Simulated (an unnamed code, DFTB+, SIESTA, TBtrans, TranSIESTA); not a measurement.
# Green-function transport: phenylene between two Au chains, part 2 of 6

Which level of theory is enough for the transmission of phenylene between two Au chains? The current runs along the third cell vector; the first and last atoms are layers of the leads.

SIESTA 5.4.2, TranSIESTA 5.4.2, TBtrans 5.4.2, the unnamed code and DFTB+ 25.1; PBE, numerical atomic orbitals (DZP), PseudoDojo norm-conserving files converted to PSML; other levels are named step by step (the session's first sound run).

So far. Step 2 (One principal layer of the lead): SIESTA lists orbital radii in bohr. The longest on the lead's atoms, 6.13 bohr, is 3.24 Å, so two such orbitals overlap up to 6.49 Å; the nearest atoms of layers two apart are 10.40 Å apart. The projectors of the pseudopotentials let the Hamiltonian reach a little farther than the overlap.

## 3. The junction at zero bias, case PBE, DZP

This step: PBE, numerical atomic orbitals (DZP), PseudoDojo norm-conserving files converted to PSML; open system by non-equilibrium Green functions (TranSIESTA 5.4.2).

The scattering region is made self-consistent with the leads attached; the density comes from a contour in the complex plane, and the charge is free to flow in or out.

DEV.fdf

```
SystemLabel DEV
NumberOfAtoms 20
NumberOfSpecies 3
%block ChemicalSpeciesLabel
  1 79 Au
  2 6 C
  3 1 H
%endblock ChemicalSpeciesLabel
LatticeConstant 1.0 Ang
%block LatticeVectors
  10.798181 0.000000 0.000000
  0.000000 9.000000 0.000000
  0.000000 0.000000 30.309652
%endblock LatticeVectors
AtomicCoordinatesFormat Ang
%block AtomicCoordinatesAndAtomicSpecies
  5.399091 4.500000 1.300000 1
  5.399091 4.500000 3.900000 1
  5.399091 4.500000 6.500000 1
  5.399091 4.500000 9.100000 1
  5.399091 4.500000 11.700000 1
  5.399091 4.500000 13.760000 2
  7.548181 4.500000 13.914048 3
  3.250000 4.500000 13.914048 3
  6.607045 4.500000 14.457413 2
  4.191136 4.500000 14.457413 2
  6.607045 4.500000 15.852239 2
  4.191136 4.500000 15.852239 2
  7.548181 4.500000 16.395604 3
  3.250000 4.500000 16.395604 3
  5.399091 4.500000 16.549652 2
  5.399091 4.500000 18.609652 1
  5.399091 4.500000 21.209652 1
  5.399091 4.500000 23.809652 1
  5.399091 4.500000 26.409652 1
  5.399091 4.500000 29.009652 1
%endblock AtomicCoordinatesAndAtomicSpecies
XC.Functional GGA
XC.Authors PBE
PAO.BasisSize DZP
PAO.EnergyShift 0.01 Ry
PAO.SplitNorm 0.15
Mesh.Cutoff 300 Ry
ElectronicTemperature 300 K
Spin non-polarized
MaxSCFIterations 200
SCF.MustConverge true
SCF.DM.Tolerance 0.002
SCF.H.Tolerance 0.03 eV
TS.SCF.DM.Tolerance 0.0001
TS.SCF.H.Tolerance 2.205e-04 Ry
SCF.Mixer.Method Pulay
SCF.Mixer.Weight 0.1
SCF.Mixer.History 10
WriteMullikenPop 1
%block kgrid.MonkhorstPack
  1 0 0 0.0
  0 1 0 0.0
  0 0 5 0.0
%endblock kgrid.MonkhorstPack
%block TS.Elecs
  Left
  Right
%endblock TS.Elecs
%block TS.Elec.Left
  HS ELEC.TSHS
  DM-init bulk
  chemical-potential Left
  semi-inf-direction -A3
  electrode-position 1
  bulk true
  Eta 0.0001 eV
  Out-of-core true
  tbt.Out-of-core false
%endblock TS.Elec.Left
%block TS.Elec.Right
  HS ELEC.TSHS
  DM-init bulk
  chemical-potential Right
  semi-inf-direction +A3
  electrode-position end -1
  bulk true
  Eta 0.0001 eV
  Out-of-core true
  tbt.Out-of-core false
%endblock TS.Elec.Right
%block TS.ChemPots
  Left
  Right
%endblock TS.ChemPots
%block TS.ChemPot.Left
  mu V/2
  contour.eq
    begin
      C-Left
      T-Left
    end
%endblock TS.ChemPot.Left
%block TS.Contour.C-Left
  part circle
  from -130.0 eV + V/2 to -10 kT + V/2
  points 40
  method g-legendre
%endblock TS.Contour.C-Left
%block TS.Contour.T-Left
  part tail
  from prev to inf
  points 10
  method g-fermi
%endblock TS.Contour.T-Left
%block TS.ChemPot.Right
  mu -V/2
  contour.eq
    begin
      C-Right
      T-Right
    end
%endblock TS.ChemPot.Right
%block TS.Contour.C-Right
  part circle
  from -130.0 eV - V/2 to -10 kT - V/2
  points 40
  method g-legendre
%endblock TS.Contour.C-Right
%block TS.Contour.T-Right
  part tail
  from prev to inf
  points 10
  method g-fermi
%endblock TS.Contour.T-Right
TS.Elecs.Neglect.Principal true
TS.Contours.Eq.Pole 2.5 eV
%block TS.Contours.nEq
  neq
%endblock TS.Contours.nEq
%block TS.Contour.nEq.neq
  part line
  from -|V|/2 - 5 kT to |V|/2 + 5 kT
  delta 0.02 eV
  method mid-rule
%endblock TS.Contour.nEq.neq
SaveElectrostaticPotential true
DM.UseSaveDM true
SolutionMethod transiesta
TS.Voltage 0 eV
TS.SCF.dQ.Converge false
TS.Contours.nEq.Eta 0.005 eV
```

Started as:

```bash
OMP_NUM_THREADS=1 mpirun -n 2 siesta DEV.fdf > dzp.scf0.out
```

What it wrote:

```text
[set-up: chosen lines alone; mixer, timer, moment and ruler lines and repeats of a warning are left out throughout]
                           *  WELCOME TO SIESTA  *
reinit: Reading from file DEV.fdf
reinit: System Label: DEV
Semicore shell(s) with  8 electrons included in the valence for Au
# WARNING: This information might be incomplete!
siesta: System type = chain
initatomlists: Number of atoms, orbitals, and projectors:     20   288   318
redata: Spin configuration                          = none
redata: Mesh Cutoff                                 =   300.0000 Ry
redata: Max. number of SCF Iter                     =      200
Total number of electrons:   218.000000
siesta: k-grid: Number of k-points = 3
ts: Voltage                                         =    0.0000 Volts
ts: Electronic temperature                          =  300.000000 K
ts: Solution method                                 =    BTD
ts:           >> Electrodes <<
ts: >> Left
ts:   Semi-infinite direction for electrode         = negative wrt. E3
ts:   Chemical shift                                =    0.000000 eV
ts:   Electronic temperature                        =  300.000000 K
ts:   Bulk H, S in electrode region                 =    T
ts: >> Right
ts:   Semi-infinite direction for electrode         = positive wrt. E3
ts:   Chemical shift                                =    0.000000 eV
ts:   Electronic temperature                        =  300.000000 K
ts:   Bulk H, S in electrode region                 =    T
ts:            >> Residual contour <<
ts:    Number of poles                              =   16
ts:          >> Equilibrium contour <<
 Left principal cell is perfect!
 Right principal cell is perfect!
Attempting to read DM, EDM from TSDE file... Failed...
Attempting to read DM from file... Failed...
transiesta: Initialization run using siesta
InitMesh: MESH = 120 x 96 x 320 = 3686400
InitMesh: Mesh cutoff (required, used) =   300.000   308.063 Ry
[...]
iscf     Eharris(eV)        E_KS(eV)     FreeEng(eV)     dDmax    Ef(eV) dHmax(eV)
   scf:    1   -40649.372307   -41105.555584   -41105.584259  2.854264 -1.537535 57.117193
   scf:    2   -40938.725114   -41199.689358   -41199.830117  1.096189 -1.145097 70.230930
   scf:    3   -41258.622156   -41305.558125   -41305.571497  0.574733 -3.096119 16.469519
   scf:    4   -41267.108738   -41310.906823   -41310.914701  0.931379 -3.524307 25.264110
   scf:    5   -41332.560918   -41322.891358   -41322.934626  0.277450 -4.225161 17.004338
   scf:    6   -41323.618499   -41330.702265   -41330.762947  0.755151 -5.369555  5.550371
   scf:    7   -41332.539039   -41332.027353   -41332.068159  0.170481 -5.283887  1.806273
   scf:    8   -41331.644300   -41332.018194   -41332.049507  0.113428 -5.206205  1.779558
   scf:    9   -41332.169050   -41332.146845   -41332.182011  0.066421 -5.277431  0.232939
   scf:   10   -41332.040226   -41332.115051   -41332.156655  0.055130 -5.245661  1.226540
   scf:   11   -41332.162013   -41332.152158   -41332.194696  0.026007 -5.266431  0.454225
   scf:   12   -41332.161372   -41332.157551   -41332.200673  0.010845 -5.273303  0.253277
   scf:   13   -41332.158485   -41332.159807   -41332.202994  0.014059 -5.290294  0.080408
   scf:   14   -41332.160357   -41332.160548   -41332.203273  0.003372 -5.296331  0.054175
   scf:   15   -41332.160613   -41332.160598   -41332.203384  0.001088 -5.297159  0.033295
   scf:   16   -41332.159942   -41332.160302   -41332.203480  0.001483 -5.295959  0.007390
SCF Convergence by DM+H criterion
max |DM_out - DM_in|         :     0.0014832631
max |H_out - H_in|      (eV) :     0.0073895218
SCF cycle converged after 16 iterations
[...]
*  WELCOME TO TRANSIESTA  *
[...]
transiesta: Initializing bulk DM in electrodes.
[...]
transiesta: Charge distribution, target =    218.00000
Total charge                  [Q]  :    218.01316
Device                        [D]  :    103.54017
Left                          [E1] :    56.55665
Left                 / device [C1] :     0.45817
Right                         [E2] :    56.55665
Right                / device [C2] :     0.45817
Other                         [O]  :      0.44335
Excess charge                [dQ]  :  1.31607E-02
ts-q:         D        E1        C1        E2        C2         dQ
ts-q:   103.724    56.557     0.461    56.557     0.461  0.203E+00
[...]
iscf     Eharris(eV)        E_KS(eV)     FreeEng(eV)     dDmax    Ef(eV) dHmax(eV)
ts-scf:    1   -48726.359527   -48725.574228   -48725.574228  0.078645 -5.295959  1.049383
ts-q:   103.289    56.557     0.457    56.557     0.457 -0.241E+00
ts-scf:    2   -48720.079634   -48723.062261   -48723.062261  0.146963 -5.295959  1.543046
ts-q:   103.549    56.557     0.459    56.557     0.459  0.237E-01
ts-scf:    3   -48726.121231   -48724.637143   -48724.637143  0.075250 -5.295959  0.100698
ts-q:   103.528    56.557     0.459    56.557     0.458  0.194E-02
ts-scf:    4   -48724.446894   -48724.542909   -48724.542909  0.010437 -5.295959  0.103188
ts-q:   103.530    56.557     0.458    56.557     0.458  0.339E-02
ts-scf:    5   -48724.672933   -48724.607928   -48724.607928  0.004551 -5.295959  0.080745
ts-q:   103.535    56.557     0.458    56.557     0.458  0.760E-02
ts-scf:    6   -48724.911437   -48724.759710   -48724.759710  0.005910 -5.295959  0.085320
ts-q:   103.497    56.557     0.458    56.557     0.458 -0.316E-01
ts-scf:    7   -48724.384374   -48724.575239   -48724.575239  0.013148 -5.295959  0.175141
ts-q:   103.531    56.557     0.458    56.557     0.458  0.360E-02
ts-scf:    8   -48724.959838   -48724.767465   -48724.767465  0.012501 -5.295959  0.036031
ts-q:   103.522    56.557     0.458    56.557     0.458 -0.592E-02
ts-scf:    9   -48724.613520   -48724.690870   -48724.690870  0.003055 -5.295959  0.030118
ts-q:   103.526    56.557     0.458    56.557     0.458 -0.161E-02
ts-scf:   10   -48724.741057   -48724.715850   -48724.715850  0.002505 -5.295959  0.004190
ts-q:   103.527    56.557     0.458    56.557     0.458 -0.655E-03
ts-scf:   11   -48724.716248   -48724.716022   -48724.716022  0.000549 -5.295959  0.008466
ts-q:   103.526    56.557     0.458    56.557     0.458 -0.172E-02
ts-scf:   12   -48724.703605   -48724.709846   -48724.709846  0.000746 -5.295959  0.001179
ts-q:   103.526    56.557     0.458    56.557     0.458 -0.139E-02
ts-scf:   13   -48724.713236   -48724.711531   -48724.711531  0.000061 -5.295959  0.001050
SCF Convergence by DM+H criterion
max |DM_out - DM_in|         :     0.0000606820
max |H_out - H_in|      (eV) :     0.0010501270
     Q(TS) - Q(dev)          :    -0.0013904173
SCF cycle converged after 13 iterations
[...]
siesta: E_KS(eV) =           -41332.1884
[...]
Max    1.443347    constrained
[...]
Max    1.443347    constrained
[...]
transiesta: Charge distribution, target =    218.00000
Total charge                  [Q]  :    217.99861
Device                        [D]  :    103.52637
Left                          [E1] :    56.55665
Left                 / device [C1] :     0.45780
Right                         [E2] :    56.55665
Right                / device [C2] :     0.45780
Other                         [O]  :      0.44335
Excess charge                [dQ]  : -1.39042E-03
[...]
siesta: Final energy (eV):
siesta:  Band Struct. =   -6832.978800
siesta:       Kinetic =   12361.974816
siesta:       Hartree =   32287.653725
siesta:         Edftu =       0.000000
siesta:       Eso     =       0.000000
siesta:    Ext. field =       0.000000
siesta:         Exch. =   -7036.051729
siesta:         Corr. =    -434.092725
siesta:     Bulk bias =       0.000000
siesta:   Exch.-corr. =   -7470.144453
siesta:  Ion-electron =  -78261.519307
siesta:       Ion-ion =    -250.153209
siesta:       Ekinion =       0.000000
siesta: D3 dispersion =       0.000000
siesta:         Total =  -41332.188429
ts:         E-dN  =       0.000000
ts:     Band Stru =   -2954.832658
ts:       Kinetic =    5374.176952
ts:      Ion-elec =  -78666.244545
ts:         Total =  -48724.711531
siesta:         Fermi =      -5.295959
siesta: Atomic forces (eV/Ang):
siesta:      1    0.000000   -0.000000   -0.013052
siesta:      2    0.000001   -0.000000   -0.049661
siesta:      3    0.000000   -0.000000    0.105623
siesta:      4    0.000000   -0.000000   -0.351087
siesta:      5   -0.000001   -0.000000    1.116602
siesta:      6   -0.000029   -0.000000   -1.443347
siesta:      7    0.795181    0.000000   -0.338664
siesta:      8   -0.795180   -0.000000   -0.338666
siesta:      9    0.024687    0.000000   -0.818837
siesta:     10   -0.024659   -0.000000   -0.818840
siesta:     11    0.024675   -0.000000    0.818865
siesta:     12   -0.024647    0.000000    0.818869
siesta:     13    0.795168   -0.000000    0.338661
siesta:     14   -0.795166   -0.000000    0.338662
siesta:     15   -0.000029    0.000000    1.443343
siesta:     16   -0.000001   -0.000000   -1.116635
siesta:     17    0.000000    0.000000    0.351081
siesta:     18    0.000000    0.000000   -0.105626
siesta:     19    0.000001   -0.000000    0.049658
siesta:     20    0.000000    0.000000    0.013050
siesta: ----------------------------------------
siesta:    Tot    0.000001   -0.000000    0.000000
[...]
WARNING: BASIS_ENTHALPY and BASIS_HARRIS_ENTHALPY files are deprecated. They will be removed in future releases.
[...]
Mulliken Atomic Populations:
Atom #   charge [q] valence [e]  Species
     1    -0.000000   19.000000  Au
     2     0.000066   18.999934  Au
     3    -0.007289   19.007289  Au
     4    -0.000839   19.000839  Au
     5     0.081290   18.918710  Au
     6    -0.119796    4.119796  C
     7    -0.219745    1.219745  H
     8    -0.219745    1.219745  H
     9     0.243374    3.756626  C
    10     0.243374    3.756626  C
    11     0.243375    3.756625  C
    12     0.243375    3.756625  C
    13    -0.219745    1.219745  H
    14    -0.219745    1.219745  H
    15    -0.119793    4.119793  C
    16     0.081294   18.918706  Au
    17    -0.000839   19.000839  Au
    18    -0.007289   19.007289  Au
    19     0.000066   18.999934  Au
    20     0.000000   19.000000  Au
--------------------
 Total     0.001390
[...]
dhscf: Vacuum level (max, mean) =    0.316259    0.046425 eV
[...]
Job completed
Job completed
```

Numbers from this step:

- orbitals: 288
- excess charge of the open region: -0.00139 e

The open region is not held to a fixed charge; it ends 0.0014 electron under neutrality, which is small. The largest force on an atom between the electrode layers and over 3 Å from them is 1.4 eV/Å, so this geometry lies well off its minimum at this level.

## 4. T(E) at 0 V, case PBE, DZP

This step: PBE, numerical atomic orbitals (DZP), PseudoDojo norm-conserving files converted to PSML; open system by non-equilibrium Green functions (TBtrans 5.4.2).

With the Hamiltonian fixed, the transmission follows on an energy grid along the real axis; no further self-consistency is needed.

TBT.fdf

```
TS.Voltage 0 eV
%block TBT.k
  1 0 0 0.0
  0 1 0 0.0
  0 0 1 0.0
%endblock TBT.k
%block TBT.Contour.line
  from -2.0125 eV to 2.0125 eV
  delta 0.025 eV
  method mid-rule
%endblock TBT.Contour.line
TBT.T.Bulk true
TBT.DOS.Gf true
TBT.T.Eig 3
TBT.Elecs.Eta 0.0001 eV
TBT.DOS.A true
TBT.Current.Orb true
%include DEV.fdf
```

Started as:

```bash
OMP_NUM_THREADS=1 mpirun -n 2 tbtrans TBT.fdf > dzp.tbt0.out
```

What it wrote:

```text
[set-up: chosen lines alone; mixer, timer, moment and ruler lines and repeats of a warning are left out throughout]
                           *  WELCOME TO TBtrans  *
reinit: Reading from file TBT.fdf
reinit: System Label: DEV
tbt: Number of transport k-points = 1
tbt: Electronic temperature (reference)             =  300.0000 K
tbt: No applied bias
tbt:           >> Electrodes <<
tbt: >> Left
tbt:   Chemical shift                               =    0.000000 eV
tbt:   Electronic temperature                       =  300.000000 K
tbt:   Electrode self-energy imaginary Eta          =  0.1000E-03 eV
tbt: >> Right
tbt:   Chemical shift                               =    0.000000 eV
tbt:   Electronic temperature                       =  300.000000 K
tbt:   Electrode self-energy imaginary Eta          =  0.1000E-03 eV
ts:              >> TBtrans contour <<
 Left principal cell is perfect!
 Right principal cell is perfect!
Region (14): [A]-device
  [ 4 -- 17 ]
  [ 1 -- 3 ]
  [ 4 -- 5 ]
  [ 18 -- 20 ]
  [ 16 -- 17 ]
Region (4): [TRI] device region
tbt: Estimated file size of DEV.TBT.nc: 13.270 MB
[...]
Currents (ensure entire Fermi function window):
Left -> Right, V [V] / I [A]:  0.00000     V /  0.00000     A
Left -> Right, V [V] / P [W]:  0.00000     V /  0.00000     W
```

This step gave:

```yaml
transmission_at_the_fermi_level: 0.6530
open_channels_of_the_lead: 0.9996
conductance: 0.7502 G₀
thermopower: 41.54 μV/K
```

One spin. Table of transmission by energy, zero at the Fermi level:

| energy (eV) | transmission |
| --- | --- |
| -2.000 | 0.897 |
| -1.800 | 0.851 |
| -1.600 | 0.806 |
| -1.400 | 0.752 |
| -1.200 | 0.764 |
| -1.050 | 1.80 |
| -1.000 | 1.50 |
| -0.800 | 1.02 |
| -0.600 | 1.20 |
| -0.400 | 1.52 |
| -0.225 | 1.73 |
| -0.200 | 1.73 |
| 0.000 | 0.653 |
| 0.200 | 0.391 |
| 0.400 | 0.206 |
| 0.600 | 0.112 |
| 0.800 | 0.0661 |
| 1.000 | 0.0412 |
| 1.200 | 0.0267 |
| 1.400 | 0.0177 |
| 1.600 | 0.0119 |
| 1.800 | 0.00788 |
| 2.000 | 0.00513 |

Mulliken DOS an atom, one spin over height of the atomic layer and energy from the Fermi level.

Ten even steps from '0' (0.00 states/eV) to '9' (7.13 states/eV), each cell a mean:
```
00000000
00000000
00000000
00000000
00000000
00000000
00000000
00000000
00000000
00000000
00000000
11000011
11000011
11000011
11000011
51000015
94011049
41000014
13000031
00000000
00000000
01000010
```
Columns: height of the atomic layer (Å) from 9.1 to 21.2 (not evenly spaced); rows upwards: energy from the Fermi level (eV) from -2 to 2.

One spin. The open channels of the lead by energy, zero at the Fermi level:

| energy (eV) | open channels of the lead |
| --- | --- |
| -2.000 | 3.00 |
| -1.900 | 3.00 |
| -1.800 | 3.00 |
| -1.700 | 3.00 |
| -1.600 | 3.00 |
| -1.500 | 3.00 |
| -1.400 | 3.00 |
| -1.300 | 3.00 |
| -1.200 | 3.00 |
| -1.100 | 4.99 |
| -1.000 | 5.99 |
| -0.900 | 5.99 |
| -0.800 | 5.99 |
| -0.700 | 4.00 |
| -0.600 | 4.00 |
| -0.500 | 4.00 |
| -0.400 | 4.00 |
| -0.300 | 4.00 |
| -0.200 | 4.00 |
| -0.100 | 3.00 |
| 0.000 | 1.000 |
| 0.100 | 1.000 |
| 0.200 | 1.000 |
| 0.300 | 1.000 |
| 0.400 | 1.000 |
| 0.500 | 1.000 |
| 0.600 | 1.000 |
| 0.700 | 1.000 |
| 0.800 | 1.000 |
| 0.900 | 1.000 |
| 1.000 | 1.000 |
| 1.100 | 1.000 |
| 1.200 | 1.000 |
| 1.300 | 1.000 |
| 1.400 | 1.000 |
| 1.500 | 1.000 |
| 1.600 | 1.000 |
| 1.700 | 1.000 |
| 1.800 | 1.000 |
| 1.900 | 1.000 |
| 2.000 | 1.000 |

The density of states, device has structure finer than the step of the table below, so its rows give means over 0.1 eV, whole bins alone (the curve runs from -2 to 2 eV). Peaks (eV: height): -1.32: 21.9, -1.02: 31.9.

One spin; device region. Density of states, device against energy, zero at the Fermi level; means over each step:

| energy (eV) | density of states, device (states/eV) |
| --- | --- |
| -1.9 | 2.78 |
| -1.8 | 2.77 |
| -1.7 | 2.81 |
| -1.6 | 2.88 |
| -1.5 | 2.98 |
| -1.4 | 3.35 |
| -1.3 | 8.99 |
| -1.2 | 5.16 |
| -1.1 | 23.2 |
| -1.0 | 26.3 |
| -0.9 | 14.0 |
| -0.8 | 9.12 |
| -0.7 | 5.40 |
| -0.6 | 4.76 |
| -0.5 | 4.83 |
| -0.4 | 5.07 |
| -0.3 | 5.47 |
| -0.2 | 6.06 |
| -0.1 | 5.95 |
| 0.0 | 2.62 |
| 0.1 | 1.60 |
| 0.2 | 1.36 |
| 0.3 | 1.13 |
| 0.4 | 0.950 |
| 0.5 | 0.807 |
| 0.6 | 0.698 |
| 0.7 | 0.615 |
| 0.8 | 0.552 |
| 0.9 | 0.503 |
| 1.0 | 0.465 |
| 1.1 | 0.435 |
| 1.2 | 0.411 |
| 1.3 | 0.392 |
| 1.4 | 0.376 |
| 1.5 | 0.364 |
| 1.6 | 0.354 |
| 1.7 | 0.345 |
| 1.8 | 0.339 |
| 1.9 | 0.333 |

Eigenchannel transmission against energy, zero at the Fermi level:

| energy (eV) | channel 1 | channel 2 | channel 3 |
| --- | --- | --- | --- |
| -2.000 | 0.757 | 0.140 | 1.0e-5 |
| -1.900 | 0.750 | 0.123 | 9.8e-5 |
| -1.800 | 0.742 | 0.109 | 4.3e-4 |
| -1.700 | 0.733 | 0.0952 | 8.8e-4 |
| -1.600 | 0.722 | 0.0830 | 0.00135 |
| -1.500 | 0.709 | 0.0710 | 0.00180 |
| -1.400 | 0.696 | 0.0535 | 0.00218 |
| -1.300 | 0.684 | 0.201 | 0.00245 |
| -1.200 | 0.674 | 0.0879 | 0.00261 |
| -1.100 | 0.667 | 0.571 | 0.151 |
| -1.000 | 0.665 | 0.553 | 0.276 |
| -0.900 | 0.669 | 0.344 | 0.00244 |
| -0.800 | 0.681 | 0.340 | 0.00222 |
| -0.700 | 0.704 | 0.384 | 0.00196 |
| -0.600 | 0.741 | 0.459 | 0.00166 |
| -0.500 | 0.795 | 0.553 | 0.00136 |
| -0.400 | 0.870 | 0.644 | 0.00106 |
| -0.300 | 0.957 | 0.708 | 7.6e-4 |
| -0.200 | 0.996 | 0.733 | 4.8e-4 |
| -0.100 | 0.740 | 0.718 | 2.1e-4 |
| 0.000 | 0.653 | 2.4e-7 | 1.2e-10 |
| 0.100 | 0.522 | 2.3e-9 | 3.4e-12 |
| 0.200 | 0.391 | 2.8e-10 | 7.0e-13 |
| 0.300 | 0.284 | 6.5e-11 | 2.3e-13 |
| 0.400 | 0.206 | 2.1e-11 | 9.8e-14 |
| 0.500 | 0.151 | 8.1e-12 | 4.8e-14 |
| 0.600 | 0.112 | 3.6e-12 | 2.6e-14 |
| 0.700 | 0.0855 | 1.8e-12 | 1.5e-14 |
| 0.800 | 0.0661 | 1.0e-12 | 0 |
| 0.900 | 0.0518 | 6.0e-13 | 0 |
| 1.000 | 0.0412 | 3.8e-13 | 0 |
| 1.100 | 0.0330 | 2.5e-13 | 0 |
| 1.200 | 0.0267 | 1.8e-13 | 0 |
| 1.300 | 0.0217 | 1.3e-13 | 0 |
| 1.400 | 0.0177 | 9.9e-14 | 0 |
| 1.500 | 0.0145 | 7.8e-14 | 0 |
| 1.600 | 0.0119 | 6.4e-14 | 0 |
| 1.700 | 0.00968 | 5.4e-14 | 0 |
| 1.800 | 0.00788 | 4.8e-14 | 0 |
| 1.900 | 0.00638 | 4.3e-14 | 0 |
| 2.000 | 0.00513 | 4.0e-14 | 0 |

The conductance is 0.750 G0. That is a thermal mean; T at the Fermi level itself gives 0.653 G0. By hand: With G0 = 2e²/h = 77.48 µS, G = 0.750 × 77.48 µS = 58.1 µS, a resistance of 17.2 kΩ.

(Part 2 of 6 ends here.)

[Logs are printed without paths, hosts, clocks, repeated set-up lines and the standing remarks that a program may print on its own settings, such as how far it seeks lower states.]

[Hosts, paths, dates, database ids (printed as entryN), source tags and the programs' standing remarks are cut or masked in the printed files.]

[The hand estimate by Mott's formula is printed only where it lies within 25 % of the full integral.]
